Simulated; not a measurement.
# Si(111) with Cl on 25 % of the top atoms and H on the rest: bands and core levels

Aim: core-level components, unfolded bands and work function of Si(111) with Cl on 25 % of the top atoms and H on the rest.

Calculated with an electronic-structure code; DFT, PBE, plane-wave PAW, default files, scalar-relativistic.

## 1. The structure

The cell holds 32 atoms: 1 Cl, 7 H and 24 Si. Cell: a = 7.679 Å, b = 7.679 Å, c = 24.594 Å, α = 90.0°, β = 90.0°, γ = 60.0°. It derives from Si. How the cell was made: terminated face; group: Cl; share of top atoms: 0.25; rest: H; oxygen in back bonds: 0; lower face: H. Regions: ad, 4 atoms (1 Cl and 3 H); L1, 4 atoms (4 Si); L2, 4 atoms (4 Si); L3, 4 atoms (4 Si); mid, 4 atoms (4 Si); rest, 12 atoms (8 Si and 4 H). Vacuum lies along c.

## 2. Layer-resolved bands, DOS and potential

The main run: bands along the zone's path, each state's share in the top and middle regions, the DOS and the planar potential. The cell holds 4 small cells, so the bands are unfolded.

Contents of input.yaml:

```yaml
crystal:
  lattice:
    - [7.6791796437, 0.0, 0.0]
    - [3.8395898218, 6.6503646517, 0.0]
    - [0.0, 0.0, 24.5937769138]
  atoms:
    - { symbol: Cl, position: [0.0, 0.0, 0.7161024963] }
    - { symbol: H, position: [0.5004318599, -0.0008637198, 0.6934169208] }
    - { symbol: H, position: [-0.0008637198, 0.5004318599, 0.6934169208] }
    - { symbol: H, position: [0.5004318599, 0.5004318599, 0.6934169208] }
    - { symbol: Si, position: [0.0, 0.0, 0.630604688] }
    - { symbol: Si, position: [0.4997449761, 0.0005100477, 0.6323668397] }
    - { symbol: Si, position: [0.0005100477, 0.4997449761, 0.6323668397] }
    - { symbol: Si, position: [0.4997449761, 0.4997449761, 0.6323668397] }
    - { symbol: Si, position: [0.8324494706, 0.3351010588, 0.6004243877] }
    - { symbol: Si, position: [0.3333333333, 0.3333333333, 0.6006775057] }
    - { symbol: Si, position: [0.8324494706, 0.8324494706, 0.6004243877] }
    - { symbol: Si, position: [0.3351010588, 0.8324494706, 0.6004243877] }
    - { symbol: Si, position: [0.833426637, 0.333146726, 0.5042837877] }
    - { symbol: Si, position: [0.3333333333, 0.3333333333, 0.5046008597] }
    - { symbol: Si, position: [0.833426637, 0.833426637, 0.5042837877] }
    - { symbol: Si, position: [0.333146726, 0.833426637, 0.5042837877] }
    - { symbol: Si, position: [0.166788235, 0.166788235, 0.4718684171] }
    - { symbol: Si, position: [0.66642353, 0.166788235, 0.4718684171] }
    - { symbol: Si, position: [0.166788235, 0.66642353, 0.4718684171] }
    - { symbol: Si, position: [0.6666666667, 0.6666666667, 0.4718146729] }
    - { symbol: Si, position: [0.1666666667, 0.1666666667, 0.375857398] }
    - { symbol: Si, position: [0.6666666667, 0.1666666667, 0.375857398] }
    - { symbol: Si, position: [0.1666666667, 0.6666666667, 0.375857398] }
    - { symbol: Si, position: [0.6666666667, 0.6666666667, 0.375857398] }
    - { symbol: Si, position: [0.0, 0.0, 0.343989458] }
    - { symbol: Si, position: [0.5, 0.0, 0.343989458] }
    - { symbol: Si, position: [0.0, 0.5, 0.343989458] }
    - { symbol: Si, position: [0.5, 0.5, 0.343989458] }
    - { symbol: H, position: [0.0, 0.0, 0.284624847] }
    - { symbol: H, position: [0.5, 0.0, 0.284624847] }
    - { symbol: H, position: [0.0, 0.5, 0.284624847] }
    - { symbol: H, position: [0.5, 0.5, 0.284624847] }
kpoints:
  mp_grid: { grid: [3, 3, 1] }
scf:
  occupations: { method: fermi_dirac, width: 0.02 }
  n_extra_bands: 36
hamiltonian:
  xc: pbe
  pseudopotentials: { kind: paw }
output:
  forces: true
  write_potential: true
  volumetric_format: []
  efg: { contact_densities: true }
  dos:
    projected:
      site_lists:
        adsorbate: [0, 1, 2, 3]
        layer_1: [4, 5, 6, 7]
        layer_2: [8, 9, 10, 11]
        layer_3: [12, 13, 14, 15]
        middle: [16, 17, 18, 19]
        other_layers: [20, 21, 22, 23, 24, 25, 26, 27, 28, 29, 30, 31]
    de: 0.05
    e_range: [-30, 12]
    method: { smearing: { sigma: 0.12, scheme: gaussian } }
  eigenstates:
    kpoints:
      - [0.33333333, -0.33333333, 0.0]
      - [0.25, -0.375, 0.0]
      - [0.16666667, -0.41666667, 0.0]
      - [0.08333333, -0.45833333, 0.0]
      - [0.0, 0.5, 0.0]
      - [-0.08333333, 0.45833333, 0.0]
      # [... 29 more points ...]
      - [0.25, 0.5, 0.0]
      - [0.29166667, -0.41666667, 0.0]
    e_range: [-8.0, 6.0]
    unfold:
      supercell_matrix: [[2, 0, 0], [0, 2, 0], [0, 0, 1]]
      layers:
        axis: 3
        edges: [0.121982, 0.385166, 0.400781, 0.599946, 0.61652, 0.878743]
efield:
  axis: 3
  dipole_correction: true
```

On the command line:

```
$ dft run input.yaml --threads 4 --pin off --max-ram 8192MiB --backend cpu --events-out ev --progress --plain --runs-dir out
```

Numbers of over 12 decimals in the logs are rounded to 6 here.

What it wrote:

```text
scf.n_extra_bands = 36 over 55 filled bands (N_el = 110.0): the run solves 91 bands
Engine: dft, x86_64-unknown-linux-gnu
Pseudopotentials: kind: paw
Pseudopotential: Cl, paw, valence charge 7, recommended cutoff 420 eV (normal), Cl.paw
Pseudopotential: H, paw, valence charge 1, recommended cutoff 420 eV (normal), H.paw
Pseudopotential: Si, paw, valence charge 4, recommended cutoff 420 eV (normal), Si.paw
Functional definition: PBE
  parameter kappa = 0.804
  parameter beta = 0.066725
  exchange = pbe_x(kappa = kappa, mu = beta*pi^2/3)
  correlation = pbe_c(beta = beta)
Crystal: 32 atoms, lattice volume = 1255.988 Å³
Basis set: ecut = 420 eV, 24521 PW (Γ), exchange–correlation on 108×108×360 points (8 copies of the dense FFT grid, shifted against one another)
Bands: 91, of which v1, the nominal top of the filled ones, is band 55 counted from 1 (54 counted from 0)
Symmetry: 6 space group operations
Space group: P3m1 (ITA 156), of the structure as read, at distance tolerance 1.1e-4 Å
k-points: 3 of 9 (time reversal used)
Non-local potential: Cl, projectors of the file, l = 0: 2, l = 1: 2, l = 2: 2
Non-local potential: H, projectors of the file, l = 0: 2, l = 1: 1
Non-local potential: Si, projectors of the file, l = 0: 2, l = 1: 2, l = 2: 2
PAW form: soft (Blöchl's): semilocal exchange-correlation on the pseudo side does not see the compensation charge
PAW one-centre angular grid: Cl, 110 points (default); XC on 64 Gauss nodes
PAW one-centre angular grid: H, 110 points (default); XC on 64 Gauss nodes
PAW one-centre angular grid: Si, 110 points (default); XC on 64 Gauss nodes
Initial density: superposition of atomic densities (neutral atoms: chi_scale 0, normalization atom), corrected by the library's trained network
Initial wavefunctions: pseudopotential atomic-orbital guess
Functional: x = pbe(κ = 0.804, μ = 0.219515), c = pbe(β = 0.066725)
SCF iter   1: F=—  HF=-16450.716009 eV  |F-HF|=—  |Δ(HF+E_count)|=         —  Δρ=1.92e-3  dr2=5.18e-1  ethr=1.77e-3  p=-0.146 e·Å  D=-2.11e-2 V/Å  ΔV_dip=0.52 eV  dr2_dipole=8.96e-4  V_vac-E_F(+/−)=4.24/3.72 eV  ⟨swp⟩=9.3  Hψ=1637  notcnv=0  defer=24
efield: sawtooth ramp at fractional position 0.9504 (placed from the atoms, in the widest stretch of the axis that holds none; the zero of the levels goes with the place), width 0.1000; the density the first Hamiltonian is built on has a dipole p = -0.146 e·Å; the dipole correction subtracts the counter field D = -2.11e-2 V/Å, which shifts the + side's vacuum level by +0.52 eV against the − side's; the planar-averaged density in the ramp window peaks in size at 1.6e-5 e/Å³
preconditioner: auto → Resta (q_TF=auto, 1.818 Å⁻¹)  ε∞=2.7  [insulator: Δε(μ)=1.123 eV  Ē_g=8.418 eV  σ=0.020 eV  W_gap=1.00  n_scr=134 (ndim 8)  ℏωp=10.9 eV  f_vac=0.505  D(μ)=0.00/eV (n_scr^D=0)  ε∞_Penn≈2.7  vacuum switching on, ρ_ref=5.1e-3 e/Å³]
SCF iter   2: F=—  HF=-16450.642791 eV  |F-HF|=—  |Δ(HF+E_count)|=   7.32e-2  Δρ=9.49e-4  dr2=4.73e-2  ethr=4.71e-4  p=-0.134 e·Å  D=-1.93e-2 V/Å  ΔV_dip=0.47 eV  dr2_dipole=5.81e-4  V_vac-E_F(+/−)=4.64/4.16 eV  ⟨swp⟩=3.0  Hψ=365  notcnv=0  defer=84
SCF iter   3: F=—  HF=-16450.637048 eV  |F-HF|=—  |Δ(HF+E_count)|=   5.74e-3  Δρ=3.69e-4  dr2=2.69e-3  ethr=4.30e-5  p=-0.148 e·Å  D=-2.13e-2 V/Å  ΔV_dip=0.52 eV  dr2_dipole=6.17e-5  V_vac-E_F(+/−)=4.60/4.07 eV  ⟨swp⟩=3.0  Hψ=309  notcnv=0  defer=84
SCF iter   4: F=—  HF=-16450.638699 eV  |F-HF|=—  |Δ(HF+E_count)|=   1.65e-3  Δρ=1.45e-4  dr2=3.19e-3  ethr=2.45e-6  p=-0.134 e·Å  D=-1.93e-2 V/Å  ΔV_dip=0.47 eV  dr2_dipole=1.56e-3  V_vac-E_F(+/−)=4.61/4.14 eV  ⟨swp⟩=2.0  Hψ=361  notcnv=0  defer=84
SCF iter   5: F=—  HF=-16450.638327 eV  |F-HF|=—  |Δ(HF+E_count)|=   3.72e-4  Δρ=5.30e-5  dr2=9.87e-5  ethr=2.45e-6  p=-0.151 e·Å  D=-2.18e-2 V/Å  ΔV_dip=0.54 eV  dr2_dipole=2.89e-5  V_vac-E_F(+/−)=4.65/4.12 eV  ⟨swp⟩=2.0  Hψ=239  notcnv=0  defer=84
SCF iter   6: F=—  HF=-16450.638155 eV  |F-HF|=—  |Δ(HF+E_count)|=   1.72e-4  Δρ=2.29e-5  dr2=7.75e-6  ethr=8.97e-8  p=-0.149 e·Å  D=-2.14e-2 V/Å  ΔV_dip=0.53 eV  dr2_dipole=6.29e-8  V_vac-E_F(+/−)=4.65/4.12 eV  ⟨swp⟩=2.7  Hψ=446  notcnv=0  defer=84
SCF iter   7: F=—  HF=-16450.638160 eV  |F-HF|=—  |Δ(HF+E_count)|=   5.41e-6  Δρ=8.12e-6  dr2=3.06e-6  ethr=7.04e-9  p=-0.149 e·Å  D=-2.15e-2 V/Å  ΔV_dip=0.53 eV  dr2_dipole=7.65e-8  V_vac-E_F(+/−)=4.65/4.12 eV  ⟨swp⟩=2.0  Hψ=354  notcnv=0  defer=84
SCF iter   8: F=—  HF=-16450.638160 eV  |F-HF|=—  |Δ(HF+E_count)|=   4.73e-7  Δρ=2.42e-6  dr2=1.00e-7  ethr=2.78e-9  p=-0.149 e·Å  D=-2.14e-2 V/Å  ΔV_dip=0.53 eV  dr2_dipole=2.50e-9  V_vac-E_F(+/−)=4.65/4.12 eV  ⟨swp⟩=2.0  Hψ=301  notcnv=0  defer=84
SCF iter   9: F=-16450.638160 eV  HF=-16450.638160 eV  |F-HF|=1.09e-9  |Δ(HF+E_count)|=   1.98e-9  Δρ=6.32e-7  dr2=8.99e-9  ethr=9.09e-11  p=-0.149 e·Å  D=-2.14e-2 V/Å  ΔV_dip=0.53 eV  dr2_dipole=5.01e-10  V_vac-E_F(+/−)=4.65/4.12 eV  ⟨swp⟩=21.7  Hψ=2707  notcnv=0
SCF 1 converged in 9 iterations: F = -16450.638160 eV  dr2 = 8.99e-9
  greatest PAW one-centre occupation: 0.909 electrons in one spin orbital (limit 2), on the Cl atom at site 0 (counted from 0), in its partial waves of l = 0
NSCF: frozen V_eff on 37 k-points
efield: sawtooth ramp at fractional position 0.9504 (kept from the solve that this one continues, or follows in the run), width 0.1000; the density the first Hamiltonian is built on has a dipole p = -0.149 e·Å; the dipole correction subtracts the counter field D = -2.14e-2 V/Å, which shifts the + side's vacuum level by +0.53 eV against the − side's; the planar-averaged density in the ramp window peaks in size at 1.4e-6 e/Å³
WARN: The output density's exchange-correlation potential varies sharply where the density is thin. Do not read a vacuum level from v_tot or v_xc, or from such a field of the output density. On a cell that repeats whose density bears no net charge and no dipole along the vacuum's axis use v_es (v_loc + v_h of the components); under efield.dipole_correction with no amplitude use v_es + v_field, which holds any externa [...]
SCF converged after 9 iterations
Free energy (F): -16450.638160 eV
Harris-Foulkes:  -16450.638160 eV  (|F-HF|=1.09e-9)
Internal energy: -16450.638160 eV  (E = F + TS)
E sigma→0 (E₀):  -16450.638160 eV
Fermi energy:    0.106671 eV
Dipole field:    D = -0.021412 V/Å  (p = -0.148624 e·Å, saw-weighted, corrected)
Work function:   Φ+ = 4.6499 eV   Φ− = 4.1233 eV
Levels:          The Fermi level and band energies are counted from a zero that moves with the ramp; work functions are not
--- Per-component energies (eV) ---
  E_band       = -606.046292
  E_kinetic    = 1223.842063
  E_local      = -28999.261429  (includes V_loc(G=0)·N_el)
  E_nonlocal   = 663.351834
  E_hartree    = 13944.552266
  E_xc         = -1491.908650
  E_vxc        = -1321.102150  (∫ρ·V_xc dr)
  E_paw        = -12971.042703  (= ΣΔE_a)
  E_vpaw       = -62.000845  (= ΣTr[D̂ρ^β])
  E_aug_tail   = -0.008490  (compensation charges beyond the density's cutoff)
  E_efield     = 0.001591  (sawtooth field / dipole correction)
  E_vefield    = 0.027999  (∫n·V_field dr)
  E_ewald      = 11179.835359
  E_smearing   = -0.000000  (= −TS)
  E_closure    = 0.000000  (closes the sum)
  Σ components = -16450.638160   (vs F -16450.638160, Δ=0.00e0)
--- Forces (eV/Å), atoms counted from 1 ---
  atom   1  Cl    -0.00000000     0.00000000    -0.01047910
  atom   2  H     -0.00000000     0.00018560    -0.00011098
  atom   3  H      0.00016073    -0.00009280    -0.00011098
  atom   4  H     -0.00016073    -0.00009280    -0.00011098
  atom   5  Si    -0.00000000     0.00000000     0.01256678
  atom   6  Si    -0.00000000     0.00033321    -0.00193153
  atom   7  Si     0.00028857    -0.00016660    -0.00193153
  atom   8  Si    -0.00028857    -0.00016660    -0.00193153
  atom   9  Si    -0.00000000     0.00099647     0.00117409
  atom  10  Si     0.00000000     0.00000000    -0.00023874
  atom  11  Si    -0.00086297    -0.00049824     0.00117409
  atom  12  Si     0.00086297    -0.00049824     0.00117409
  atom  13  Si    -0.00000000     0.00151694     0.00046171
  atom  14  Si    -0.00000000     0.00000000    -0.00124969
  atom  15  Si    -0.00131371    -0.00075847     0.00046171
  atom  16  Si     0.00131371    -0.00075847     0.00046171
  atom  17  Si     0.00057489     0.00033191    -0.00013504
  atom  18  Si    -0.00057489     0.00033191    -0.00013504
  atom  19  Si     0.00000000    -0.00066383    -0.00013504
  atom  20  Si     0.00000000     0.00000000    -0.00176405
  atom  21  Si     0.00252140     0.00145573    -0.07025771
  atom  22  Si    -0.00252140     0.00145573    -0.07025771
  atom  23  Si     0.00000000    -0.00291146    -0.07025771
  atom  24  Si    -0.00000000     0.00000000    -0.08317330
  atom  25  Si     0.00000000     0.00000000     0.85536344
  atom  26  Si     0.00000000    -0.00151401     0.84914903
  atom  27  Si    -0.00131117     0.00075701     0.84914903
  atom  28  Si     0.00131117     0.00075701     0.84914903
  atom  29  H     -0.00000000    -0.00000000    -0.77608694
  atom  30  H     -0.00000000     0.00004745    -0.77667954
  atom  31  H      0.00004109    -0.00002372    -0.77667954
  atom  32  H     -0.00004109    -0.00002372    -0.77667954
  max |Σ_I F_I| component: 5.15e-5 eV/Å
--- PAW observables at the nuclei: V_zz in 10²¹ V/m², potentials from the cell's mean, atoms counted from 1 ---
  atom   1  Cl V_zz =   +20.701479   η = 0.0000   by run symmetry: allowed
            electrostatic potential = -1768.265952 V   contact ρ = 24096.387999 e/Å³
  atom   2  H  V_zz =    +1.314851   η = 0.0077   by run symmetry: allowed
            electrostatic potential = -34.577236 V   contact ρ = 2.893552 e/Å³
  atom   3  H  V_zz =    +1.314851   η = 0.0077   by run symmetry: allowed
            electrostatic potential = -34.577236 V   contact ρ = 2.893552 e/Å³
  atom   4  H  V_zz =    +1.314851   η = 0.0077   by run symmetry: allowed
            electrostatic potential = -34.577236 V   contact ρ = 2.893552 e/Å³
  atom   5  Si V_zz =    +5.611648   η = 0.0000   by run symmetry: allowed
            electrostatic potential = -1350.454278 V   contact ρ = 12810.867801 e/Å³
  atom   6  Si V_zz =    -1.528755   η = 0.0966   by run symmetry: allowed
            electrostatic potential = -1351.341173 V   contact ρ = 12809.586951 e/Å³
  atom   7  Si V_zz =    -1.528755   η = 0.0966   by run symmetry: allowed
            electrostatic potential = -1351.341173 V   contact ρ = 12809.586951 e/Å³
  atom   8  Si V_zz =    -1.528755   η = 0.0966   by run symmetry: allowed
            electrostatic potential = -1351.341173 V   contact ρ = 12809.586951 e/Å³
  atom   9  Si V_zz =    +0.470760   η = 0.2532   by run symmetry: allowed
            electrostatic potential = -1351.346999 V   contact ρ = 12810.342547 e/Å³
  atom  10  Si V_zz =    +0.362265   η = 0.0000   by run symmetry: allowed
            electrostatic potential = -1351.336294 V   contact ρ = 12810.135475 e/Å³
  atom  11  Si V_zz =    +0.470760   η = 0.2532   by run symmetry: allowed
            electrostatic potential = -1351.346999 V   contact ρ = 12810.342547 e/Å³
  atom  12  Si V_zz =    +0.470760   η = 0.2532   by run symmetry: allowed
            electrostatic potential = -1351.346999 V   contact ρ = 12810.342547 e/Å³
  atom  13  Si V_zz =    +0.242566   η = 0.1636   by run symmetry: allowed
            electrostatic potential = -1351.176551 V   contact ρ = 12810.524371 e/Å³
  atom  14  Si V_zz =    +0.064997   η = 0.0000   by run symmetry: allowed
            electrostatic potential = -1351.182571 V   contact ρ = 12810.486162 e/Å³
  atom  15  Si V_zz =    +0.242566   η = 0.1636   by run symmetry: allowed
            electrostatic potential = -1351.176551 V   contact ρ = 12810.524371 e/Å³
  atom  16  Si V_zz =    +0.242566   η = 0.1636   by run symmetry: allowed
            electrostatic potential = -1351.176551 V   contact ρ = 12810.524371 e/Å³
  atom  17  Si V_zz =    +0.138037   η = 0.1311   by run symmetry: allowed
            electrostatic potential = -1351.183332 V   contact ρ = 12810.471575 e/Å³
  atom  18  Si V_zz =    +0.138037   η = 0.1311   by run symmetry: allowed
            electrostatic potential = -1351.183332 V   contact ρ = 12810.471575 e/Å³
  atom  19  Si V_zz =    +0.138037   η = 0.1311   by run symmetry: allowed
            electrostatic potential = -1351.183332 V   contact ρ = 12810.471575 e/Å³
  atom  20  Si V_zz =    +0.125171   η = 0.0000   by run symmetry: allowed
            electrostatic potential = -1351.172400 V   contact ρ = 12810.510084 e/Å³
  atom  21  Si V_zz =    +0.234716   η = 0.0069   by run symmetry: allowed
            electrostatic potential = -1351.316413 V   contact ρ = 12810.141766 e/Å³
  atom  22  Si V_zz =    +0.234716   η = 0.0069   by run symmetry: allowed
            electrostatic potential = -1351.316413 V   contact ρ = 12810.141766 e/Å³
  atom  23  Si V_zz =    +0.234716   η = 0.0069   by run symmetry: allowed
            electrostatic potential = -1351.316413 V   contact ρ = 12810.141766 e/Å³
  atom  24  Si V_zz =    +0.208590   η = 0.0000   by run symmetry: allowed
            electrostatic potential = -1351.320683 V   contact ρ = 12810.142789 e/Å³
  atom  25  Si V_zz =    -1.840836   η = 0.0000   by run symmetry: allowed
            electrostatic potential = -1351.388536 V   contact ρ = 12809.564336 e/Å³
  atom  26  Si V_zz =    -1.840076   η = 0.0059   by run symmetry: allowed
            electrostatic potential = -1351.391495 V   contact ρ = 12809.565639 e/Å³
  atom  27  Si V_zz =    -1.840076   η = 0.0059   by run symmetry: allowed
            electrostatic potential = -1351.391495 V   contact ρ = 12809.565639 e/Å³
  atom  28  Si V_zz =    -1.840076   η = 0.0059   by run symmetry: allowed
            electrostatic potential = -1351.391495 V   contact ρ = 12809.565639 e/Å³
  atom  29  H  V_zz =    +1.586433   η = 0.0000   by run symmetry: allowed
            electrostatic potential = -34.571005 V   contact ρ = 3.004209 e/Å³
  atom  30  H  V_zz =    +1.586710   η = 0.0001   by run symmetry: allowed
            electrostatic potential = -34.574727 V   contact ρ = 3.004343 e/Å³
  atom  31  H  V_zz =    +1.586710   η = 0.0001   by run symmetry: allowed
            electrostatic potential = -34.574727 V   contact ρ = 3.004343 e/Å³
  atom  32  H  V_zz =    +1.586710   η = 0.0001   by run symmetry: allowed
            electrostatic potential = -34.574727 V   contact ρ = 3.004343 e/Å³
--- Band table (eV) ---
  k-point 0: bands = [... 51 lower, -0.8857, -0.8857, -0.4473, -0.4473, 0.6571, 0.6790, 0.6790, 1.1064, ... 32 higher]
  k-point 1: bands = [... 51 lower, -1.7025, -1.4747, -1.3755, -0.8432, 0.8121, 1.4003, 1.4860, 1.6145, ... 32 higher]
  k-point 2: bands = [... 51 lower, -2.1430, -1.7086, -1.6049, -1.5885, 1.7464, 2.0940, 2.1227, 2.1430, ... 32 higher]
```

Wall time 2.8 min (4 threads of Intel Xeon at 2.80GHz (Skylake/Cascade Lake), shared host); peak memory 4.6 GiB.

In the SCF lines HF is the Harris–Foulkes energy and dr2 the Hartree energy of the density residual, in eV; the loop may stop once dr2 is under the threshold and the program's other checks hold. Hψ counts applications of the Hamiltonian.

This step gave:

| Item | Value |
| --- | --- |
| free energy | -16450.6382 eV |
| Fermi energy | 0.1067 eV |
| symmetry operations | 6 |
| gap on the k-mesh | 1.104 eV |
| zero of energy | valence-band maximum |
| share of occupied states in no projected shell | 0.0116 of the occupied states in the window |
| ionisation potential, upper face | 5.204 eV |
| upper vacuum level less the lowest empty level (Kohn–Sham affinity) | 4.100 eV |
| ionisation potential, lower face | 4.677 eV |

[end of part 1 of 3]

[Logs are printed without paths, hosts, clocks, repeated set-up lines and the standing remarks that a program may print on its own settings, such as how far it seeks lower states.]

[Hosts, paths, dates, database ids (printed as entryN), source tags and the programs' standing remarks are cut or masked in the printed files.]

[Maps of the electrostatic potential energy from the program leave out the sawtooth potential of an applied field or a dipole correction, so their vacuum need not be flat; work functions include it.]
